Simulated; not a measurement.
# SnPt (model cell, started as CsCl type): phonons and vibrational spectra, part 2 of 2

Wanted: phonon frequencies of SnPt (model cell, started as CsCl type) and what follows from them.

DFT PBE, scalar-relativistic, plane waves, PAW.

So far. Step 3 (Tight relaxation): The forces vanish by symmetry and the pressure is 0.000 GPa, within the tolerances set. The cell now holds 19.32 Å³/atom. The relaxed cell has a = 3.381 Å (conventional setting).

The structure was built from a prototype and need not be the compound's stable phase.

### 4. Response at finite wavevector

Stability and thermal properties need the whole zone. Linear response on a 4×4×4 q mesh gives force constants as far as a supercell of that size would.

The input, input.yaml:

```yaml
crystal:
  lattice:
    - [3.3808514485, 0.0, 0.0]
    - [0.0, 3.3808514485, 0.0]
    - [0.0, 0.0, 3.3808514485]
  atoms:
    - { symbol: Pt, position: [0.0, 0.0, 0.0] }
    - { symbol: Sn, position: [0.5, 0.5, 0.5] }
kpoints:
  mp_grid: { grid: [12, 12, 12] }
hamiltonian:
  xc: pbe
scf:
  occupations: { method: methfessel_paxton, width: 0.15 }
output:
  eigenvalues: true
phonons:
  method: dfpt
  qmesh: [4, 4, 4]
  temperatures: { t_max: 1000, t_step: 50 }
  qpath:
    path:
      - [[0.0, 0.0, 0.0], [0.0, 0.5, 0.0], [0.5, 0.5, 0.0], [0.0, 0.0, 0.0], [0.5, 0.5, 0.5], [0.0, 0.5, 0.0]]
      - [[0.5, 0.5, 0.5], [0.5, 0.5, 0.0]]
    npoints: 10
```

Started as:

```console
$ dft run input.yaml --threads 4 --pin off --max-ram 7168MiB --backend cpu --events-out ev --progress --plain --runs-dir out
```

Numbers of over 12 decimals in the logs are rounded to 6 here.

Log:

```text
[...]
Crystal: 2 atoms, lattice volume = 38.644 Å³
Basis set: ecut = 420 eV, 739 PW (Γ), exchange–correlation on 48×48×48 points (8 copies of the dense FFT grid, shifted against one another)
Bands: 20, of which v1, the nominal top of the filled ones, is band 16 counted from 1 (15 counted from 0)
Symmetry: 48 space group operations
k-points: 84 of 1728
[...]
SCF iter   1: F=—  HF=-18547.646165 eV  |F-HF|=—  |Δ(HF+E_count)|=         —  Δρ=2.39e-3  dr2=1.93e-3  ethr=1.77e-3  ⟨swp⟩=5.2  Hψ=7314  notcnv=0
[...]
SCF iter   8: F=-18547.645511 eV  HF=-18547.645511 eV  |F-HF|=3.64e-12  |Δ(HF+E_count)|=  5.09e-11  S|Δr|=    0.00e0  Δρ=1.86e-7  dr2=7.57e-12  ethr=1.00e-12  ⟨swp⟩=4.8  Hψ=8762  notcnv=0
SCF 1 converged in 8 iterations: F = -18547.645511 eV  dr2 = 7.57e-12
[...]
SCF iter   4: F=-18547.645511 eV  HF=-18547.645511 eV  |F-HF|=7.28e-12  |Δ(HF+E_count)|=  3.64e-12  S|Δr|=    0.00e0  Δρ=7.89e-8  dr2=2.33e-12  ethr=1.00e-12  ⟨swp⟩=1.5  Hψ=3876  notcnv=0
SCF 2 converged in 4 iterations: F = -18547.645511 eV  dr2 = 2.33e-12
phonons: the bands overlap, so this run is a metal and interpolates without the dipole-dipole term. If the crystal is really an insulator or semiconductor, its LO-TO splitting is missing
NSCF: frozen V_eff on 84 k-points
[...]
DFPT response loops at q = (0, 0, 0) (fractional): preconditioner auto → Kerker (q_TF=auto, 2.644 Å⁻¹) (partly filled bands, converged f_vac=0.000); β = 1.00, the filter's whole step (`scf.mixing.beta` (0.50) is not read by the response loops under this deck's `scf.mixing.preconditioner`; to damp them name `kerker` or `kerker_dos`, under which they read `scf.mixing.beta`, and type it under 1.00, their step now; both keys bind the ground state too); Broyden in place of MSR1
[...]
SCF converged after 8 iterations
[...]
Free energy (F): -18547.645511 eV
[...]
Internal energy: -18547.644956 eV  (E = F + TS)
E sigma→0 (E₀):  -18547.645372 eV
Entropy (-TS):   -0.000555 eV (-0.277 meV/atom)
Fermi energy:    17.167225 eV
[...]
--- Band table (eV; the first three rows and the last of 84) ---
  k-point 0: bands = [... 12 lower, 14.8225, 14.8225, 14.8225, 19.1417, 19.1417, 19.1417, 21.6444, 26.2671]
  k-point 1: bands = [... 12 lower, 14.7025, 14.7025, 14.8221, 18.2816, 19.3807, 19.3807, 22.3240, 26.1375]
  k-point 2: bands = [... 12 lower, 14.4162, 14.4162, 14.8210, 16.9463, 20.0244, 20.0244, 23.1403, 25.7992]
  k-point 83: bands = [... 12 lower, 13.2510, 15.6629, 15.6629, 19.3232, 19.3232, 19.3232, 19.3275, 20.6425]
--- Phonons (Γ-DFPT): 2 representative perturbations + reference (Σ response iterations 6) ---
  ASR residual: 1.647e-4 → 0.000e0 eV/Å²; symmetrization residual: 3.937e-5 eV/Å²
  ASR residual per site (eV/Å²): 6.16e-5 1.65e-4
  Γ frequencies (cm⁻¹): 0.00 0.00 0.00 72.75 72.75 72.75
--- Phonons (arbitrary-q DFPT): 10 irreducible q on the 4×4×4 mesh ---
  q = [0.0000, 0.0000, 0.0000] (star 1, of the zone-centre solve; hermiticity 5.48e-5, symmetrization 3.67e-12): -0.00 0.00 0.00 72.75 72.75 72.75
  q = [0.0000, 0.0000, 0.2500] (star 6, 4 solved perturbations in 1848 linear systems a pass and spin channel, the states on 588 of 1728 k-point pairs; hermiticity 1.24e-5, symmetrization 6.32e-13): 20.33 20.33 39.01 76.68 76.68 116.54
[...]
q = [0.0000, 0.2500, -0.5000] (star 12, 6 solved perturbations on 588 of 1728 k-point pairs; hermiticity 6.80e-6, symmetrization 5.51e-9): -32.67 37.45 43.53 63.01 110.25 143.93
[...]
sum rule: each row above includes the acoustic sum rule's correction from the zone centre's row sums; it moved no ω² by more than (0.61 cm⁻¹)²
  mesh force constants: q→R imaginary residual 3.01e-18; ASR residual 1.647e-4 → 0.000e0 eV/Å²; symmetrization residual 2.665e-15 eV/Å²
  interpolated dispersion: 62 rows × 6 modes
  density of states and harmonic sums: on the 20×20×20 q-mesh, interpolated from the force constants of a 4×4×4 supercell (no non-analytic term)
  largest difference from the sums on the solved wave vectors: F 5.33e-2 eV, S 6.94e-5 and C_V 1.61e-5 eV/K
  zero-point energy: 0.024332 eV/cell   skipped modes (ω ≤ 0): 205, of them read as no rigid motion or as one in doubt: 202 (7.494e-1 modes/cell left out, lowest -44.95 cm⁻¹)   left out of the sums: 1.25e-1 of the cell's modes: C_V's classical limit lies that fraction below 3 k_B per atom; for a crystal, a wire or a layer, F and S can be off by more, and a phonons.interpolated_qmesh denser along its periods is the remedy for the sampling
```

Elapsed: 7.3 min, on 4 threads of Intel Xeon Platinum 8259CL at 2.50GHz (Skylake/Cascade Lake), shared host; peak memory 2.1 GiB.

This step gave:

```yaml
sum_rule_residual_before_enforcement: 1.65e-4 eV/Å²
lowest_frequency_on_the_path: -44.95 cm⁻¹
point_group: m-3m
highest_frequency_on_the_path_or_at_a_solved_wavevector: 156 cm⁻¹
highest_optical_mode_at_the_zone_centre_no_lo_to_term: 72.75 cm⁻¹
lowest_optical_zone_centre_mode: 72.75 cm⁻¹
lowest_mode_on_the_q_mesh_acoustic_modes_at_gamma_apart: -44.95 cm⁻¹
```

Frequencies (cm⁻¹) solved at each irreducible wavevector; negative means imaginary. Frequencies by wavevector, by row:

| q in reciprocal lattice units | star | mode 1 | mode 2 | mode 3 | mode 4 | mode 5 | mode 6 |
| --- | --- | --- | --- | --- | --- | --- | --- |
| 0 0 0 | 1 | 0 | 0 | 0 | 72.8 | 72.8 | 72.8 |
| 0 0 0.25 | 6 | 20.3 | 20.3 | 39 | 76.7 | 76.7 | 116.5 |
| 0 0 -0.5 | 3 | 39.2 | 44.7 | 44.7 | 71.3 | 71.3 | 155.9 |
| 0 0.25 0.25 | 12 | 11.2 | 26.3 | 40.4 | 69.7 | 106.6 | 121.3 |
| 0 0.25 -0.5 | 12 | -32.7 | 37.5 | 43.5 | 63 | 110.2 | 143.9 |
| 0 -0.5 -0.5 | 3 | -45 | -45 | -12.3 | 53.4 | 131.6 | 131.6 |
| 0.25 0.25 0.25 | 8 | 12.9 | 31.1 | 31.1 | 109.8 | 109.8 | 118.8 |
| 0.25 0.25 -0.5 | 12 | -38.3 | 16.5 | 53.2 | 102.6 | 108.2 | 135.2 |
| 0.25 -0.5 -0.5 | 6 | 23.5 | 23.5 | 45.1 | 96.2 | 131.5 | 131.5 |
| -0.5 -0.5 -0.5 | 1 | 59.3 | 59.3 | 59.3 | 121.5 | 121.5 | 121.5 |

Interpolated from a 4×4×4 q mesh. The phonon branches at the labelled points (cm⁻¹):

```csv
point,branch 1,branch 2,branch 3,branch 4,branch 5,branch 6
Γ,0,0,0,73,73,73
halfway,20,20,39,77,77,116
X,39,45,45,71,71,156
halfway,-33,38,44,63,110,144
M,-45,-45,-12,53,132,132
halfway,11,26,40,70,107,121
Γ,0,0,0,73,73,73
halfway,13,31,31,110,110,119
R,59,59,59,122,122,122
halfway,-38,16,53,103,108,135
X,39,45,45,71,71,156
jump to R,59,59,59,122,122,122
halfway,24,24,45,96,132,132
M,-45,-45,-12,53,132,132
```

The phonon branches as a text plot (rows in cm⁻¹):

```
    152 |      ****                                    ***
    143 |     *    **                                **
    135 |            ******                        **        ****
    127 |    *       ** *****               *   ***        **
    118 |   *       *      ***          ************      *
    110 |                    **        **          **      *
    102 |          *                 ***            **      *
     93 |  *      *           **     **              **      *
     85 |                      **   *                 **
     76 |******  *            *******                  **     *
     68 |      *****       ***                           *     *
     60 |           **   **                  ******       *     *
     51 |         **  ***                   **  *  *****   **
     43 |   ********         ***           *     *     *** * *
     35 |  *  *  *  *      **   *   *** *** *     *   * *   *
     26 | *  *       *    ****     *   *          *  *       **
     18 |*  *         *  **   *  *   **            **          *
      9 | **         *  *    * *** **   *
      1 |*                       **
     -7 |         *        **              *                    *
    -16 |              *                 **            *
    -24 |          *     **                        *
    -32 |             *  *                            *       *
    -41 |           *****                           **         **
         Γ      X      M          Γ            R        X|R     M
```

The phonon density of states has structure finer than the step of the table below, so its rows give means over 10 cm⁻¹, whole bins alone (the curve runs from -45 to 157 cm⁻¹). Peaks (cm⁻¹: height): -39.0: 0.0266, 15.0: 0.0485, 41.0: 0.0885, 77.0: 0.0565, 133.0: 0.072.

Tetrahedra on a 20×20×20 mesh, mean over bins of 2 cm-1. Interpolated from a 4×4×4 q mesh. The phonon density of states by wavenumber; means over each step:

```
wavenumber (cm⁻¹)  phonon density of states (1/cm⁻¹/cell)
              -40                                  0.0161
              -30                                  0.0241
              -20                                  0.0181
              -10                                  0.0111
                0                                  0.0103
               10                                  0.0242
               20                                  0.0410
               30                                  0.0506
               40                                  0.0697
               50                                  0.0318
               60                                  0.0109
               70                                  0.0256
               80                                  0.0425
               90                                  0.0305
              100                                  0.0295
              110                                  0.0314
              120                                  0.0407
              130                                  0.0600
              140                                  0.0234
              150                                 0.00811
```

The partial phonon density of states has structure finer than the step of the table below, so its rows give means over 10 cm⁻¹, whole bins alone (the curve runs from -54.1 to 170 cm⁻¹). Peaks (cm⁻¹: height): Pt -34.3: 0.0251, 17.8: 0.0435, 40.4: 0.0739, 77.0: 0.0101; Sn 16.4: 0.00831, 77.0: 0.0408, 86.9: 0.036, 96.7: 0.0382, 108.0: 0.0349, 116.5: 0.0406, 130.5: 0.0567.

Phonopy on the run's constants, 17x17x17 mesh, Gaussian sigma 2.0 cm-1. Interpolated from a 4×4×4 q mesh. Partial phonon density of states against wavenumber; means over each step; values in 1/cm⁻¹/cell:

| wavenumber (cm⁻¹) | Pt | Sn |
| --- | --- | --- |
| -40 | 0.0141 | 0.00287 |
| -30 | 0.0197 | 0.00385 |
| -20 | 0.0168 | 0.00304 |
| -10 | 0.0102 | 0.00137 |
| 0 | 0.00355 | 6.8e-4 |
| 10 | 0.0194 | 0.00495 |
| 20 | 0.0364 | 0.00620 |
| 30 | 0.0476 | 0.00479 |
| 40 | 0.0640 | 0.00374 |
| 50 | 0.0312 | 0.00180 |
| 60 | 0.00416 | 0.00828 |
| 70 | 0.00311 | 0.0236 |
| 80 | 0.00705 | 0.0324 |
| 90 | 0.00444 | 0.0244 |
| 100 | 0.00399 | 0.0262 |
| 110 | 0.00376 | 0.0288 |
| 120 | 0.00403 | 0.0368 |
| 130 | 0.00484 | 0.0537 |
| 140 | 0.00124 | 0.0239 |
| 150 | 1.3e-4 | 0.00835 |
| 160 | 2.1e-6 | 5.2e-4 |

Second derivatives of the energy by pair, one row for each kind of neighbour of each atom listed. Each entry sums the pair over the periodic images of the supercell that the q mesh stands for, and in a polar crystal it holds the long-range dipole part too. Force constants by pair, by row:

```
atom  neighbour  distance (Å)  third of the trace (eV/Å²)  along the pair's line (eV/Å²)
 Pt1     itself             0                       1.313                              –
 Pt1         Sn         2.928                     -0.2033                         -1.128
 Pt1         Pt         3.381                     -0.0183                         -0.001
 Pt1         Pt         4.781                      0.0495                         0.1793
 Pt1         Sn         5.607                      0.0142                         0.0049
 Pt1         Pt         5.856                     -0.0661                        -0.1281
 Pt1         Pt         6.762                     -0.0488                        -0.2227
 Pt1         Sn         7.368                     -0.0111                        -0.0324
 Sn2     itself             0                       4.742                              –
 Sn2         Pt         2.928                     -0.2033                         -1.128
 Sn2         Sn         3.381                     -0.3172                         -1.447
 Sn2         Sn         4.781                      -0.052                        -0.2173
 Sn2         Pt         5.607                      0.0142                         0.0049
 Sn2         Sn         5.856                     -0.0939                        -0.2732
 Sn2         Sn         6.762                      -0.035                        -0.0263
 Sn2         Pt         7.368                     -0.0111                        -0.0324
```

Symmetry leaves 10 wavevectors to solve. The lowest mode among them, the acoustic zeros apart, lies at q = (0, -0.5, -0.5) and is imaginary, 45.0i cm⁻¹, so the energy falls along it.

### 5. Isotope substitution

An isotope changes the mass and not the force constants, so no new electronic calculation is needed; the shifts show which modes move this element.

The same force constants with the mass of Sn changed from 118.710 to 123.905 u (phonopy, no LO-TO term). Both lists are sorted by frequency; levels can cross, so a row need not hold one and the same mode. Modes under 3 cm⁻¹ are left out. Isotope shifts, by row:

| q | rank | natural mass (cm⁻¹) | changed mass (cm⁻¹) |
| --- | --- | --- | --- |
| 0 0 0 | 4 | 72.75 | 71.79 |
| 0 0 0 | 5 | 72.75 | 71.79 |
| 0 0 0 | 6 | 72.75 | 71.79 |
| 0 0 0.25 | 1 | 20.33 | 20.21 |
| 0 0 0.25 | 2 | 20.33 | 20.21 |
| 0 0 0.25 | 3 | 39.01 | 39.01 |
| 0 0 0.25 | 4 | 76.68 | 75.5 |
| 0 0 0.25 | 5 | 76.68 | 75.5 |
| 0 0 0.25 | 6 | 116.5 | 114.1 |
| 0 0 -0.5 | 1 | 39.25 | 39.25 |
| 0 0 -0.5 | 2 | 44.71 | 44.71 |
| 0 0 -0.5 | 3 | 44.71 | 44.71 |
| 0 0 -0.5 | 4 | 71.26 | 69.75 |
| 0 0 -0.5 | 5 | 71.26 | 69.75 |
| 0 0 -0.5 | 6 | 155.9 | 152.7 |
| 0 0.25 0.25 | 1 | 11.19 | 11.15 |
| 0 0.25 0.25 | 2 | 26.31 | 26.23 |
| 0 0.25 0.25 | 3 | 40.42 | 40.41 |
| 0 0.25 0.25 | 4 | 69.69 | 68.43 |
| 0 0.25 0.25 | 5 | 106.6 | 104.8 |
| 0 0.25 0.25 | 6 | 121.3 | 118.8 |

A mode of this element alone would shift by -2.12 %. The highest zone-centre frequency without the field goes from 72.8 to 71.8 cm⁻¹ (-1.3 %). The product of the frequency ratios over all optical modes at Γ is 0.961; the product rule, (m/m′)^(3k/2) (M′/M)^(3/2) with k = 1 such atoms and M the mass of the cell, gives 0.961.

### 6. Summary of results

- space group after relaxation (within 0.01 Å): Pm-3m
- volume per atom: 19.3 Å³
- electronic character: no gap on this mesh
- highest optical mode at the zone centre (no LO-TO term): 72.8 cm⁻¹
- lowest optical zone-centre mode: 72.8 cm⁻¹
- lowest mode on the q mesh (acoustic modes at Γ apart): -45.0 cm⁻¹
- highest frequency on the path or at a solved wavevector: 156 cm⁻¹
- imaginary modes on the 4×4×4 q mesh: yes

Modes are clearly imaginary (beyond 10i cm⁻¹) at 3 of the 10 irreducible wavevectors, most at q = (0, -0.5, -0.5) (45.0i cm⁻¹), so this structure is not a minimum of the energy. The optical modes at Γ form one degenerate level at 73 cm⁻¹. With no gap, or one that is small against the smearing, the frequencies hang on the k mesh and the smearing, most of all near Kohn anomalies. Spin-orbit coupling is left out, which can matter for the heavy elements here. The starting cell was built on a prototype and not taken from a measurement, so the phase need not exist. These are harmonic frequencies at zero temperature: anharmonic shifts, linewidths and thermal expansion are left out.

[Logs are printed without paths, hosts, clocks, repeated set-up lines and the standing remarks that a program may print on its own settings, such as how far it seeks lower states.]

[Hosts, paths, dates, database ids (printed as entryN), source tags and the programs' standing remarks are cut or masked in the printed files.]
